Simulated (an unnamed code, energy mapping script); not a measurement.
# GdTe in the rock-salt structure: exchange couplings from total energies, part 3 of 3

How strongly do the moments of GdTe in the rock-salt structure couple under PBEsol+U (1.98 eV)? The plan is to run several orders and fit a Heisenberg model.

PBEsol with U = 1.98 eV on Gd f, ortho-atomic projectors; plane waves, U on orthogonalised atomic orbitals unless named otherwise, collinear spin, no spin–orbit coupling.

So far. Step 8 (Order 5: parallel, cell C of 6 atoms): The run ends ferromagnetic. For each magnetic atom its energy differs from the parallel run of the first cell by 0.63 meV, an error that one common reference would have brought in. Step 9 (Uncompensated ++− start in cell C (6 atoms)): The run ends ferrimagnetic, 14.15 meV a magnetic atom below the parallel order of its cell (energies taken at zero occupation width, not the printed F).

## 10. Run 7 (parallel; cell D, 6 atoms)

A new cell needs its own zero of energy.

This run holds the same structure in another cell (c 10.633 → 9.707 Å, α 90.0 → 102.9°, β 90.0 → 102.9°, γ 120.0 → 90.0°).

Input file input.yaml:

```yaml
crystal:
  lattice:
    - [0.0, 3.069465615, 3.069465615]
    - [0.0, 3.069465615, -3.069465615]
    - [-9.208396845, -3.069465615, 0.0]
  atoms:
    - { symbol: Gd, position: [0.0, 0.0, 0.0], spin: 7.0 }
    - { symbol: Gd, position: [0.333333333, 0.333333333, 0.666666667], spin: 7.0 }
    - { symbol: Gd, position: [0.666666667, 0.666666667, 0.333333333], spin: 7.0 }
    - { symbol: Te, position: [0.833333333, 0.833333333, 0.666666667] }
    - { symbol: Te, position: [0.166666667, 0.166666667, 0.333333333] }
    - { symbol: Te, position: [0.5, 0.5, 0.0] }
magnetization:
  spin_polarized: true
kpoints:
  mp_grid: { grid: [8, 8, 8] }
hamiltonian:
  xc: pbesol
  hubbard:
    sites:
      - { species: Gd, l: f, u_eff: 1.98 }
      - { site: 0, l: f, u_eff: 1.98, starting_ns: [{ spin: up, occupation_matrix: gd1_major }, { spin: down, occupation_matrix: gd1_minor }] }
      - { site: 1, l: f, u_eff: 1.98, starting_ns: [{ spin: up, occupation_matrix: gd1_major }, { spin: down, occupation_matrix: gd1_minor }] }
      - { site: 2, l: f, u_eff: 1.98, starting_ns: [{ spin: up, occupation_matrix: gd1_major }, { spin: down, occupation_matrix: gd1_minor }] }
    projectors: ortho-atomic
    occupation_matrices:
      gd1_major:
        matrix:
          - [0.999, 0.0, 0.0, 0.0, 0.0, 0.0, 0.0]
          - [0.0, 0.999, 0.0, 0.0, 0.0, 0.0, 0.0]
          - [0.0, 0.0, 0.999, 0.0, 0.0, 0.0, 0.0]
          - [0.0, 0.0, 0.0, 0.999, 0.0, 0.0, 0.0]
          - [0.0, 0.0, 0.0, 0.0, 0.999, 0.0, 0.0]
          - [0.0, 0.0, 0.0, 0.0, 0.0, 0.999, 0.0]
          - [0.0, 0.0, 0.0, 0.0, 0.0, 0.0, 0.999]
      gd1_minor:
        matrix:
          - [0.028, 0.0, 0.0, 0.0, 0.0, 0.0, 0.0]
          - [0.0, 0.019, 0.0, 0.0, 0.0, -0.007, 0.0]
          - [0.0, 0.0, 0.019, 0.0, 0.0, 0.0, 0.007]
          - [0.0, 0.0, 0.0, 0.013, 0.0, 0.0, 0.0]
          - [0.0, 0.0, 0.0, 0.0, 0.018, 0.0, 0.0]
          - [0.0, -0.007, 0.0, 0.0, 0.0, 0.023, 0.0]
          - [0.0, 0.0, 0.007, 0.0, 0.0, 0.0, 0.023]
scf:
  occupations: { method: fermi_dirac, width: 0.05 }
output:
  eigenvalues: true
```

Launch:

```console
$ dft run input.yaml --threads 4 --pin off --max-ram 8192MiB --backend cpu --events-out ev --progress --plain --runs-dir out
```

Numbers of over 12 decimals in the logs are rounded to 6 here.

The program printed:

```text
[...]
Crystal: 6 atoms, lattice volume = 173.516 Å³
Basis set: ecut = 420 eV, 3375 PW (Γ)
Bands: 74, of which v1, the nominal top of the filled ones, is band 51 counted from 1 (50 counted from 0)
Symmetry: 24 space group operations
k-points: 95 of 512
[...]
Starting moments: Σ|m| = 21 μB on 3 of 6 sites
[...]
k-point 1 ↑: bands = [... 47 lower, 6.9298, 6.9332, 6.9338, 6.9338, 8.3770, 8.3921, 10.4699, 10.4699, ... 19 higher]
  k-point 2 ↑: bands = [... 47 lower, 6.9314, 6.9321, 6.9321, 6.9330, 8.4874, 8.5914, 10.4588, 10.4588, ... 19 higher]
  k-point 94 ↓: bands = [... 47 lower, 13.9588, 13.9615, 13.9615, 13.9636, 13.9636, 13.9655, 13.9679, 14.0365, ... 19 higher]
Occupation matrices written to <dir>
[key lines of the parts left out:]
SCF converged after 15 iterations
Magnetization: 21.1599 μB (61.5799 up, 40.4201 down)
Free energy (F): -48396.649450 eV
Fermi energy:    13.436145 eV
```

The job ended after 54 s (4 threads of Arm Neoverse V2, shared host; peak memory 2.1 GiB; 3.5 min of CPU time).

The run ends ferromagnetic. For each magnetic atom its energy differs from the parallel run of the first cell by 2.37 meV, an error that one common reference would have brought in.

## 11. Uncompensated ++− start in cell D (6 atoms)

This order reverses 5.33 of the 12 neighbours at 4.34 Å and 1.33 of the 6 neighbours at 6.14 Å, counted for an average magnetic atom.

Changes to input.yaml since step 10:

```diff
@@ -8,3 +8,3 @@
     - { symbol: Gd, position: [0.333333333, 0.333333333, 0.666666667], spin: 7.0 }
-    - { symbol: Gd, position: [0.666666667, 0.666666667, 0.333333333], spin: 7.0 }
+    - { symbol: Gd, position: [0.666666667, 0.666666667, 0.333333333], spin: -7.0 }
     - { symbol: Te, position: [0.833333333, 0.833333333, 0.666666667] }
@@ -23,3 +23,3 @@
       - { site: 1, l: f, u_eff: 1.98, starting_ns: [{ spin: up, occupation_matrix: gd1_major }, { spin: down, occupation_matrix: gd1_minor }] }
-      - { site: 2, l: f, u_eff: 1.98, starting_ns: [{ spin: up, occupation_matrix: gd1_major }, { spin: down, occupation_matrix: gd1_minor }] }
+      - { site: 2, l: f, u_eff: 1.98, starting_ns: [{ spin: up, occupation_matrix: gd1_minor }, { spin: down, occupation_matrix: gd1_major }] }
     projectors: ortho-atomic
```

The program printed:

```text
[...]
Crystal: 6 atoms, lattice volume = 173.516 Å³
Basis set: ecut = 420 eV, 3375 PW (Γ)
Bands: 74, of which v1, the nominal top of the filled ones, is band 51 counted from 1 (50 counted from 0)
Symmetry: 8 space group operations
k-points: 95 of 512
[...]
Starting moments: Σ|m| = 21 μB on 3 of 6 sites
[...]
k-point 1 ↑: bands = [... 47 lower, 10.4294, 10.5362, 10.5362, 11.1517, 11.3621, 11.3621, 11.6330, 12.0409, ... 19 higher]
  k-point 2 ↑: bands = [... 47 lower, 10.4254, 10.5808, 10.6023, 10.6023, 11.2150, 11.2150, 11.5582, 12.1999, ... 19 higher]
  k-point 94 ↓: bands = [... 47 lower, 12.9291, 13.3577, 13.8703, 13.9514, 13.9598, 13.9628, 13.9656, 13.9676, ... 19 higher]
Occupation matrices written to <dir>
[key lines of the parts left out:]
SCF converged after 16 iterations
Magnetization: 7.0519 μB (54.5260 up, 47.4740 down)
Free energy (F): -48396.680501 eV
Fermi energy:    13.438557 eV
```

Run time: 56 s. Hardware: 4 threads; peak memory 2.1 GiB.

The run ends ferrimagnetic, 10.27 meV a magnetic atom below the parallel order of its cell (energies taken at zero occupation width, not the printed F).

## 12. From energies to couplings

Each energy difference is a sum of couplings weighted by the pairs that the order reverses. A few near shells are fitted to the differences by least squares. Energies are those extrapolated to zero occupation width, not the free energies F.

The orders that converged (zero: parallel moments in the same cell):

| order | atoms | energy (meV a magnetic atom) | moments (μB) | moments kept as typed | opposed neighbours at 4.34, 6.14 Å |
| --- | --- | --- | --- | --- | --- |
| parallel in cell A | 4 | 0.00 | 6.96 | yes | 0, 0 |
| compensated +− in cell A | 4 | -8.20 | 6.98 | yes | 8, 0 |
| parallel in cell B | 4 | 0.00 | 6.97 | yes | 0, 0 |
| compensated +− in cell B | 4 | -35.54 | 7.05 | yes | 6, 6 |
| parallel in cell C | 6 | 0.00 | 6.99 | yes | 0, 0 |
| uncompensated ++− in cell C | 6 | -14.15 | 7.00 to 7.02 | yes | 4, 4 |
| parallel in cell D | 6 | 0.00 | 6.98 | yes | 0, 0 |
| uncompensated ++− in cell D | 6 | -10.27 | 6.99 to 7.01 | yes | 5.33, 1.33 |

The Heisenberg fit (each pair counts twice, positive J is ferromagnetic):

| pair | distance (Å) | neighbours | J (meV) |
| --- | --- | --- | --- |
| Gd–Gd | 4.34 | 12 | -0.494 |
| Gd–Gd | 6.14 | 6 | -2.09 |

Adding the shell at 7.52 Å gives -1.6, -2.2 and 0.49 meV.

Limits of this fit: it misses the energies by up to 6.5 meV, so no temperature is drawn; the parallel runs differ by 4.5 meV between cells, so mesh or basis is not converged.

## 13. Results

| Item | Value |
| --- | --- |
| lowest order tried | compensated +− in cell B |
| largest fitted value, Gd–Gd at 6.14 Å | -2.09 meV |

Of the orders tried, GdTe in the rock-salt structure prefers the order “compensated +− in cell B” under PBEsol+U (1.98 eV), with 6 of 12 neighbours at 4.34 Å and 6 of 6 neighbours at 6.14 Å opposed. The largest fitted coupling is the Gd–Gd pair at 6.14 Å, antiferromagnetic at -2.1 meV, across a ligand at about 180°. The orders also reverse pairs at 7.52 and 8.68 Å, which are not fitted, so the fitted values hold their part too. With 4 differences for 2 couplings the fit misses by 6.5 meV at most, which is not small: farther shells, terms beyond the Heisenberg form or the mesh can cause that. In the fitted orders moments change by up to 1.0 % against the parallel run of the same cell, so their size stays put. Every order is gapless on its mesh at this level. In a metal exchange reaches farther, and a short model of fixed moments is less apt. The fit is in doubt: the parallel runs differ by 4.5 meV between cells, so mesh or basis is not converged. The couplings are then rough, the small ones most of all. The cell was built from a prototype and relaxed; a distortion that needs a larger cell, or another structure that the compound may prefer, is not captured.

[Logs and program files are shortened in this print: banners, set-up blocks, solver, clock and traceback lines can be left out without a mark of their own.]

[Logs are printed without paths, hosts, clocks, repeated set-up lines and the standing remarks that a program may print on its own settings, such as how far it seeks lower states.]

[Hosts, paths, dates, database ids (printed as entryN), source tags and the programs' standing remarks are cut or masked in the printed files.]

[Where a cell is said to come from a database of computed structures, the database is the Materials Project.]
